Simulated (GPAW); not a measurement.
# 1T-TiSe2 monolayer: work function by functional and basis

Wanted: work functions and dipole of 1T-TiSe2 monolayer, with the cost of each level.

Program: GPAW 26.7.0. Level of theory: GPAW, PAW setups; layer in a repeated cell with vacuum, relaxation of atoms and in-plane cell, in the first sound run; inputs show where later runs differ. Results are calculated unless marked as measured.

Report form: the programs' logs are mostly left out.

## 1. The starting structure

The cell holds 3 atoms: 2 Se and 1 Ti. Cell: a = 3.540 Å, b = 3.540 Å, c = 19.405 Å, α = 90.0°, β = 90.0°, γ = 120.0°. Vacuum lies along c.

Coordinates:

```cif
data_structure
_symmetry_space_group_name_H-M 'P 1'
_symmetry_Int_Tables_number 1
_cell_length_a 3.5400
_cell_length_b 3.5400
_cell_length_c 19.4049
_cell_angle_alpha 90.000
_cell_angle_beta 90.000
_cell_angle_gamma 120.000
_cell_volume 210.60
loop_
_atom_site_label
_atom_site_type_symbol
_atom_site_fract_x
_atom_site_fract_y
_atom_site_fract_z
_atom_site_occupancy
Se1 Se 0.66667 0.33333 0.41227 1
Ti2 Ti 0.00000 0.00000 0.50000 1
Se3 Se 0.33333 0.66667 0.58773 1
```

## 2. Relaxation

Forces are removed first; all later runs use this geometry.

The input, run.py:

```python
import json
import numpy as np
from ase import Atoms
from ase.filters import FrechetCellFilter
from ase.optimize import BFGS
from gpaw import GPAW, PW

slab = Atoms(
    ['Se', 'Ti', 'Se'],
    positions=[
        [1.77000, 1.02191, 8.00000],
        [0.00000, 0.00000, 9.70247],
        [-0.00000, 2.04382, 11.40494]],
    cell=[[3.54, 0.0, 0.0], [-1.77, 3.06573, 0.0], [0.0, 0.0, 19.4049]],
    pbc=[True, True, True])

slab.calc = GPAW(mode=PW(600), xc='PBE', kpts={'size': (9, 9, 1), 'gamma': True},
                 occupations={'name': 'fermi-dirac', 'width': 0.05}, nbands='160%',
                 convergence={'density': 1e-05}, maxiter=200,
                 symmetry={'tolerance': 1e-3}, txt='slab.txt')
result = {}
# The in-plane cell is free; stress needs a cell that repeats along all three vectors
path = []
opt = BFGS(FrechetCellFilter(slab, mask=[1, 1, 0, 0, 0, 1]), maxstep=0.2)
opt.attach(lambda: path.append((slab.get_potential_energy(), slab.positions.tolist(), slab.get_forces().tolist())))
result['relaxed'] = bool(opt.run(fmax=0.02, steps=45))
result['path'] = path
result['cell'] = slab.cell.tolist()
print('in-plane lattice', slab.cell.cellpar().round(4)[[0, 1, 5]])
energy = slab.get_potential_energy()
fermi = slab.calc.get_fermi_level()
v = slab.calc.get_electrostatic_potential().mean((0, 1)) - fermi
n = slab.calc.get_pseudo_density().mean((0, 1))
L = slab.cell[2, 2]
z = np.arange(len(v)) * L / len(v)
low, high = slab.positions[:, 2].min(), slab.positions[:, 2].max()
below, above = np.interp([low - 5.8, high + 5.8], z, v)
slopes = [np.interp(x, z, np.gradient(v, z)) for x in (low - 5.8, high + 5.8)]
eps = np.array([[slab.calc.get_eigenvalues(k, s) for k in range(len(slab.calc.get_ibz_k_points()))]
                for s in range(slab.calc.get_number_of_spins())]) - fermi
top, bottom = eps[eps < 0].max(), eps[eps > 0].min()
dipole = slab.get_dipole_moment()[2]
print(f'energy {energy:.4f} eV, Fermi level {fermi:.4f} eV, dipole {dipole:.5f} e A')
print(f'potential 5.8 A off the faces, from the Fermi level: lower {below:.4f} eV, upper {above:.4f} eV')
print(f'slope of the potential there: lower {slopes[0]:.5f}, upper {slopes[1]:.5f} eV/A')
print(f'nearest levels on the mesh: {top:.4f} and {bottom:.4f} eV')
print('magnetic moment', round(slab.get_magnetic_moment(), 3))
result.update(energy=energy, fermi=fermi, dipole=dipole, below=below, above=above, slopes=slopes, edges=[top, bottom],
              z=z.tolist(), v=v.tolist(), n=n.tolist(), positions=slab.positions.tolist(),
              forces=slab.get_forces(apply_constraint=False).tolist(), moments=slab.get_magnetic_moments().tolist())
json.dump(result, open('result.json', 'w'))
```

The run is started by

```console
> OMP_NUM_THREADS=1 OPENBLAS_NUM_THREADS=1 python run.py
```

Elapsed: 2.7 min, on 1 thread of Arm Neoverse V2, shared host; peak memory 0.33 GiB.

Numbers from this step:

```
dipole along the normal                    : 5.66e-4 e·Å
levels nearest the Fermi level on the mesh : -0.1807, 0.03673 eV from the Fermi level
```

The electrostatic potential energy of an electron (without an applied field's), less the Fermi level, planar mean by z:

| z (Å) | electrostatic potential energy of an electron (without an applied field's), less the Fermi level, planar mean (eV) |
| --- | --- |
| 0.0 | 5.38 |
| 0.5 | 5.38 |
| 1.0 | 5.38 |
| 1.5 | 5.38 |
| 2.0 | 5.38 |
| 2.5 | 5.38 |
| 3.0 | 5.38 |
| 3.5 | 5.38 |
| 4.0 | 5.38 |
| 4.5 | 5.38 |
| 5.0 | 5.38 |
| 5.5 | 5.36 |
| 6.0 | 5.31 |
| 6.5 | 5.06 |
| 7.0 | 3.89 |
| 7.5 | -1.17 |
| 8.0 | -14.9 |
| 8.5 | -10.5 |
| 9.0 | -4.61 |
| 9.5 | -11.6 |
| 10.0 | -10.0 |
| 10.5 | -4.51 |
| 11.0 | -13.1 |
| 11.5 | -12.2 |
| 12.0 | 0.380 |
| 12.5 | 4.25 |
| 13.0 | 5.13 |
| 13.5 | 5.32 |
| 14.0 | 5.36 |
| 14.5 | 5.37 |
| 15.0 | 5.38 |
| 15.5 | 5.38 |
| 16.0 | 5.38 |
| 16.5 | 5.38 |
| 17.0 | 5.38 |
| 17.5 | 5.38 |
| 18.0 | 5.38 |
| 18.5 | 5.38 |
| 19.0 | 5.38 |

Pseudo valence density, planar mean against z:

z (Å), pseudo valence density, planar mean (e/Å³) and a bar:
```
      4.5       0.00 
      5.0       0.00 
      5.5       0.00 
      6.0       0.00 
      6.5       0.02 #
      7.0       0.08 ##
      7.5       0.26 ########
      8.0       0.25 ########
      8.5       0.39 ############
      9.0       0.39 ############
      9.5       0.96 ##############################
     10.0       0.81 #########################
     10.5       0.38 ############
     11.0       0.34 ###########
     11.5       0.29 #########
     12.0       0.21 #######
     12.5       0.06 ##
     13.0       0.01 
     13.5       0.00 
     14.0       0.00 
     14.5       0.00 
     15.0       0.00
```

The relaxation lowered the energy of the cell by 0.220 eV (energies extrapolated to zero smearing; the optimiser's log prints free energies). The largest force left on a free atom is 0.0027 eV/Å.

## 3. Plane waves, PBE

With the geometry fixed, the planar mean of the potential gives the vacuum level on each side.

This step: GPAW, PAW setups; slab in vacuum (GPAW 26.7.0).

The cell differs from the one that the last finished run ended in (c 19.405 → 19.103 Å).

run.py, as its differences from that of step 2:

```diff
@@ -3,4 +3,2 @@
 from ase import Atoms
-from ase.filters import FrechetCellFilter
-from ase.optimize import BFGS
 from gpaw import GPAW, PW
@@ -10,21 +8,14 @@
     positions=[
-        [1.77000, 1.02191, 8.00000],
-        [0.00000, 0.00000, 9.70247],
-        [-0.00000, 2.04382, 11.40494]],
-    cell=[[3.54, 0.0, 0.0], [-1.77, 3.06573, 0.0], [0.0, 0.0, 19.4049]],
-    pbc=[True, True, True])
+        [1.76850, 1.02105, 8.00000],
+        [0.00000, -0.00000, 9.55168],
+        [-0.00000, 2.04209, 11.10336]],
+    cell=[[3.53701, -0.0, 0.0], [-1.7685, 3.06314, 0.0], [0.0, 0.0, 19.1034]],
+    pbc=[True, True, False])
 
-slab.calc = GPAW(mode=PW(600), xc='PBE', kpts={'size': (9, 9, 1), 'gamma': True},
+slab.calc = GPAW(mode=PW(400), xc='PBE', kpts={'size': (9, 9, 1), 'gamma': True},
                  occupations={'name': 'fermi-dirac', 'width': 0.05}, nbands='160%',
                  convergence={'density': 1e-05}, maxiter=200,
+                 poissonsolver={'dipolelayer': 'xy'},
                  symmetry={'tolerance': 1e-3}, txt='slab.txt')
 result = {}
-# The in-plane cell is free; stress needs a cell that repeats along all three vectors
-path = []
-opt = BFGS(FrechetCellFilter(slab, mask=[1, 1, 0, 0, 0, 1]), maxstep=0.2)
-opt.attach(lambda: path.append((slab.get_potential_energy(), slab.positions.tolist(), slab.get_forces().tolist())))
-result['relaxed'] = bool(opt.run(fmax=0.02, steps=45))
-result['path'] = path
-result['cell'] = slab.cell.tolist()
-print('in-plane lattice', slab.cell.cellpar().round(4)[[0, 1, 5]])
 energy = slab.get_potential_energy()
```

The job ended after 18 s (1 thread; peak memory 0.19 GiB).

This step gave:

| Quantity | Value |
| --- | --- |
| dipole along the normal | -2.76e-4 e·Å |
| levels nearest the Fermi level on the mesh | -0.1819, 0.03688 eV from the Fermi level |
| upper work function | 5.383 eV |
| lower work function | 5.376 eV |

Table of electrostatic potential energy of an electron (without an applied field's), less the Fermi level, planar mean by z:

z (Å), electrostatic potential energy of an electron (without an applied field's), less the Fermi level, planar mean (eV) and a bar from the least value:
```
      0.0        5.4 ##############################
      0.5        5.4 ##############################
      1.0        5.4 ##############################
      1.5        5.4 ##############################
      2.0        5.4 ##############################
      2.5        5.4 ##############################
      3.0        5.4 ##############################
      3.5        5.4 ##############################
      4.0        5.4 ##############################
      4.5        5.4 ##############################
      5.0        5.4 ##############################
      5.5        5.3 ##############################
      6.0        5.3 ##############################
      6.5        4.9 #############################
      7.0        3.0 ###########################
      7.5       -4.5 #################
      8.0      -16.9 
      8.5       -7.0 #############
      9.0       -5.9 ###############
      9.5      -13.1 #####
     10.0       -7.4 #############
     10.5       -5.5 ###############
     11.0      -16.3 #
     11.5       -7.4 #############
     12.0        2.2 ##########################
     12.5        4.7 #############################
     13.0        5.2 ##############################
     13.5        5.3 ##############################
     14.0        5.4 ##############################
     14.5        5.4 ##############################
     15.0        5.4 ##############################
     15.5        5.4 ##############################
     16.0        5.4 ##############################
     16.5        5.4 ##############################
     17.0        5.4 ##############################
     17.5        5.4 ##############################
     18.0        5.4 ##############################
     18.5        5.4 ##############################
```

The pseudo valence density, planar mean oscillates, so the rows of the table below give means over windows of 1 Å about each position, cut where the curve ends. Its maxima inside the range that stand out by 2 % of the span (Å: e/Å³): 7.6: 0.341, 8.5: 0.400, 9.6: 1.14, 10.6: 0.400, 11.5: 0.341. Its minima: 8.1: 0.215, 8.7: 0.371, 10.4: 0.371, 11.0: 0.215.

Pseudo valence density, planar mean against z; means over each step:

z (Å), pseudo valence density, planar mean (e/Å³) and a bar:
```
        4       0.00 
        5       0.00 
        6       0.01 
        7       0.14 ######
        8       0.30 #############
        9       0.60 ###########################
       10       0.67 ##############################
       11       0.31 ##############
       12       0.17 #######
       13       0.01 #
       14       0.00 
       15       0.00
```

The potential is flat to 7.1e-5 eV/Å where it is read, so the vacuum is wide enough.

## 4. OptPBE vdW: xc = "optPBE-vdW"

The same geometry under optPBE-vdW, to see how far the functional moves the levels against the vacuum (the van der Waals functionals take revPBE setups).

run.py, as its differences from that of step 3:

```diff
@@ -14,3 +14,3 @@
 
-slab.calc = GPAW(mode=PW(400), xc='PBE', kpts={'size': (9, 9, 1), 'gamma': True},
+slab.calc = GPAW(mode=PW(400), xc='optPBE-vdW', kpts={'size': (9, 9, 1), 'gamma': True},
                  occupations={'name': 'fermi-dirac', 'width': 0.05}, nbands='160%',
```

It took 28 s on 1 thread; peak memory 0.34 GiB.

This step gave:

| Property | Result |
| --- | --- |
| levels nearest the Fermi level on the mesh | -0.2094, 0.03935 eV from the Fermi level |
| upper work function | 5.572 eV |
| lower work function | 5.565 eV |

The electrostatic potential energy of an electron (without an applied field's), less the Fermi level, planar mean by z:

| z (Å) | electrostatic potential energy of an electron (without an applied field's), less the Fermi level, planar mean (eV) |
| --- | --- |
| 0.0 | 5.57 |
| 0.5 | 5.56 |
| 1.0 | 5.56 |
| 1.5 | 5.56 |
| 2.0 | 5.56 |
| 2.5 | 5.56 |
| 3.0 | 5.56 |
| 3.5 | 5.56 |
| 4.0 | 5.56 |
| 4.5 | 5.56 |
| 5.0 | 5.56 |
| 5.5 | 5.53 |
| 6.0 | 5.43 |
| 6.5 | 4.99 |
| 7.0 | 3.11 |
| 7.5 | -4.48 |
| 8.0 | -16.9 |
| 8.5 | -7.04 |
| 9.0 | -5.92 |
| 9.5 | -13.1 |
| 10.0 | -7.41 |
| 10.5 | -5.49 |
| 11.0 | -16.3 |
| 11.5 | -7.40 |
| 12.0 | 2.26 |
| 12.5 | 4.80 |
| 13.0 | 5.39 |
| 13.5 | 5.53 |
| 14.0 | 5.56 |
| 14.5 | 5.57 |
| 15.0 | 5.57 |
| 15.5 | 5.57 |
| 16.0 | 5.57 |
| 16.5 | 5.57 |
| 17.0 | 5.57 |
| 17.5 | 5.57 |
| 18.0 | 5.57 |
| 18.5 | 5.57 |

Table of pseudo valence density, planar mean by z:

| z (Å) | pseudo valence density, planar mean (e/Å³) |
| --- | --- |
| 0.00 | 2.2e-6 |
| 0.42 | 2.2e-6 |
| 1.06 | -2.2e-6 |
| 1.49 | -2.2e-6 |
| 2.12 | 2.4e-6 |
| 2.55 | 2.7e-6 |
| 2.97 | 3.5e-6 |
| 3.61 | 4.2e-6 |
| 4.03 | 2.0e-5 |
| 4.67 | 1.4e-4 |
| 5.09 | 4.7e-4 |
| 5.52 | 0.00153 |
| 6.16 | 0.00963 |
| 6.58 | 0.0341 |
| 7.22 | 0.195 |
| 7.64 | 0.340 |
| 8.07 | 0.215 |
| 8.70 | 0.370 |
| 9.13 | 0.616 |
| 9.76 | 0.951 |
| 10.19 | 0.413 |
| 10.83 | 0.362 |
| 11.25 | 0.243 |
| 11.67 | 0.293 |
| 12.31 | 0.0633 |
| 12.74 | 0.0181 |
| 13.37 | 0.00279 |
| 13.80 | 8.4e-4 |
| 14.22 | 2.5e-4 |
| 14.86 | 4.4e-5 |
| 15.28 | 1.5e-5 |
| 15.92 | 0 |
| 16.34 | -1.7e-6 |
| 16.77 | -2.1e-6 |
| 17.41 | 2.3e-6 |
| 17.83 | 2.3e-6 |
| 18.47 | -2.1e-6 |
| 18.89 | -2.1e-6 |

Force by atom:

| atom | x (eV/Å) | y (eV/Å) | z (eV/Å) | size |
| --- | --- | --- | --- | --- |
| Se1 | 0.000 | 0.000 | -0.160 | 0.160 |
| Ti2 | 0.000 | 0.000 | 0.000 | 0.000 |
| Se3 | 0.000 | 0.000 | 0.160 | 0.160 |

The upper face's work function is 5.572 eV, against 5.383 eV in the first plane-wave PBE run at this geometry.

## 5. Self-consistent run: xc = "RPBE"

The same geometry under RPBE, to see how far the functional moves the levels against the vacuum.

run.py, as its differences from that of step 4:

```diff
@@ -14,3 +14,3 @@
 
-slab.calc = GPAW(mode=PW(400), xc='optPBE-vdW', kpts={'size': (9, 9, 1), 'gamma': True},
+slab.calc = GPAW(mode=PW(400), xc='RPBE', kpts={'size': (9, 9, 1), 'gamma': True},
                  occupations={'name': 'fermi-dirac', 'width': 0.05}, nbands='160%',
```

Elapsed: 18 s, on 1 thread; peak memory 0.19 GiB.

This step gave:

```
levels nearest the Fermi level on the mesh : -0.1997, 0.03821 eV from the Fermi level
upper work function                        : 5.275 eV
lower work function                        : 5.268 eV
```

The upper face's work function is 5.275 eV, against 5.383 eV in the first plane-wave PBE run at this geometry.

## 6. Self-consistent run: xc = "LDA"

The same geometry under LDA, to see how far the functional moves the levels against the vacuum.

run.py, as its differences from that of step 5:

```diff
@@ -14,3 +14,3 @@
 
-slab.calc = GPAW(mode=PW(400), xc='RPBE', kpts={'size': (9, 9, 1), 'gamma': True},
+slab.calc = GPAW(mode=PW(400), xc='LDA', kpts={'size': (9, 9, 1), 'gamma': True},
                  occupations={'name': 'fermi-dirac', 'width': 0.05}, nbands='160%',
```

It took 17 s on 1 thread; peak memory 0.18 GiB.

This step gave:

* dipole along the normal: -2.74e-4 e·Å
* levels nearest the Fermi level on the mesh: -0.1474, 0.03272 eV from the Fermi level
* upper work function: 5.671 eV
* lower work function: 5.664 eV

The upper face's work function is 5.671 eV, against 5.383 eV in the first plane-wave PBE run at this geometry.

## 7. Self-consistent run: xc = "vdW-DF2"

The same geometry under vdW-DF2, to see how far the functional moves the levels against the vacuum (the van der Waals functionals take revPBE setups).

run.py, as its differences from that of step 6:

```diff
@@ -14,3 +14,3 @@
 
-slab.calc = GPAW(mode=PW(400), xc='LDA', kpts={'size': (9, 9, 1), 'gamma': True},
+slab.calc = GPAW(mode=PW(400), xc='vdW-DF2', kpts={'size': (9, 9, 1), 'gamma': True},
                  occupations={'name': 'fermi-dirac', 'width': 0.05}, nbands='160%',
```

Elapsed: 29 s, on 1 thread; peak memory 0.34 GiB.

This step gave:

```
dipole along the normal                    : -2.76e-4 e·Å
levels nearest the Fermi level on the mesh : -0.2321, 0.04095 eV from the Fermi level
upper work function                        : 5.681 eV
lower work function                        : 5.674 eV
```

The upper face's work function is 5.681 eV, against 5.383 eV in the first plane-wave PBE run at this geometry.

## 8. Self-consistent run: xc = "revPBE"

The same geometry under revPBE, to see how far the functional moves the levels against the vacuum.

run.py, as its differences from that of step 7:

```diff
@@ -14,3 +14,3 @@
 
-slab.calc = GPAW(mode=PW(400), xc='vdW-DF2', kpts={'size': (9, 9, 1), 'gamma': True},
+slab.calc = GPAW(mode=PW(400), xc='revPBE', kpts={'size': (9, 9, 1), 'gamma': True},
                  occupations={'name': 'fermi-dirac', 'width': 0.05}, nbands='160%',
```

Run time: 18 s. Hardware: 1 thread; peak memory 0.19 GiB.

This step gave:

```
levels nearest the Fermi level on the mesh : -0.1949, 0.03785 eV from the Fermi level
upper work function                        : 5.279 eV
lower work function                        : 5.272 eV
```

Electrostatic potential energy of an electron (without an applied field's), less the Fermi level, planar mean against z:

| z (Å) | electrostatic potential energy of an electron (without an applied field's), less the Fermi level, planar mean (eV) |
| --- | --- |
| 0 | 5.28 |
| 1 | 5.27 |
| 2 | 5.27 |
| 3 | 5.27 |
| 4 | 5.27 |
| 5 | 5.27 |
| 6 | 5.16 |
| 7 | 2.94 |
| 8 | -17.0 |
| 9 | -6.00 |
| 10 | -7.50 |
| 11 | -16.4 |
| 12 | 2.10 |
| 13 | 5.12 |
| 14 | 5.27 |
| 15 | 5.28 |
| 16 | 5.28 |
| 17 | 5.28 |
| 18 | 5.28 |

The upper face's work function is 5.279 eV, against 5.383 eV in the first plane-wave PBE run at this geometry.

## 9. Real-space grid: mode = "fd"

A real-space grid is a second complete basis, so it checks the plane-wave result.

run.py, as its differences from that of step 8:

```diff
@@ -3,3 +3,3 @@
 from ase import Atoms
-from gpaw import GPAW, PW
+from gpaw import GPAW
 
@@ -14,3 +14,3 @@
 
-slab.calc = GPAW(mode=PW(400), xc='revPBE', kpts={'size': (9, 9, 1), 'gamma': True},
+slab.calc = GPAW(mode='fd', h=0.18, xc='PBE', kpts={'size': (9, 9, 1), 'gamma': True},
                  occupations={'name': 'fermi-dirac', 'width': 0.05}, nbands='160%',
```

Elapsed: 42 s, on 1 thread; peak memory 0.34 GiB.

This step gave:

```yaml
dipole_along_the_normal: -4.17e-4 e·Å
levels_nearest_the_fermi_level_on_the_mesh: -0.1797, 0.03674 eV from the Fermi level
upper_work_function: 5.384 eV
lower_work_function: 5.377 eV
```

The electrostatic potential energy of an electron (without an applied field's), less the Fermi level, planar mean by z:

| z (Å) | electrostatic potential energy of an electron (without an applied field's), less the Fermi level, planar mean (eV) |
| --- | --- |
| 0.0 | 5.38 |
| 0.5 | 5.38 |
| 1.0 | 5.38 |
| 1.5 | 5.38 |
| 2.0 | 5.38 |
| 2.5 | 5.38 |
| 3.0 | 5.38 |
| 3.5 | 5.38 |
| 4.0 | 5.38 |
| 4.5 | 5.38 |
| 5.0 | 5.37 |
| 5.5 | 5.35 |
| 6.0 | 5.26 |
| 6.5 | 4.86 |
| 7.0 | 3.02 |
| 7.5 | -4.49 |
| 8.0 | -17.0 |
| 8.5 | -7.03 |
| 9.0 | -5.89 |
| 9.5 | -13.1 |
| 10.0 | -7.37 |
| 10.5 | -5.50 |
| 11.0 | -16.3 |
| 11.5 | -7.39 |
| 12.0 | 2.17 |
| 12.5 | 4.67 |
| 13.0 | 5.23 |
| 13.5 | 5.35 |
| 14.0 | 5.38 |
| 14.5 | 5.38 |
| 15.0 | 5.38 |
| 15.5 | 5.38 |
| 16.0 | 5.38 |
| 16.5 | 5.38 |
| 17.0 | 5.38 |
| 17.5 | 5.38 |
| 18.0 | 5.38 |
| 18.5 | 5.38 |
| 19.0 | 5.38 |

The upper face's work function is 5.384 eV, against 5.383 eV in the first plane-wave PBE run at this geometry.

[end of part 1 of 2]

[Logs are printed without paths, hosts, clocks, repeated set-up lines and the standing remarks that a program may print on its own settings, such as how far it seeks lower states.]

[Hosts, paths, dates, database ids (printed as entryN), source tags and the programs' standing remarks are cut or masked in the printed files.]
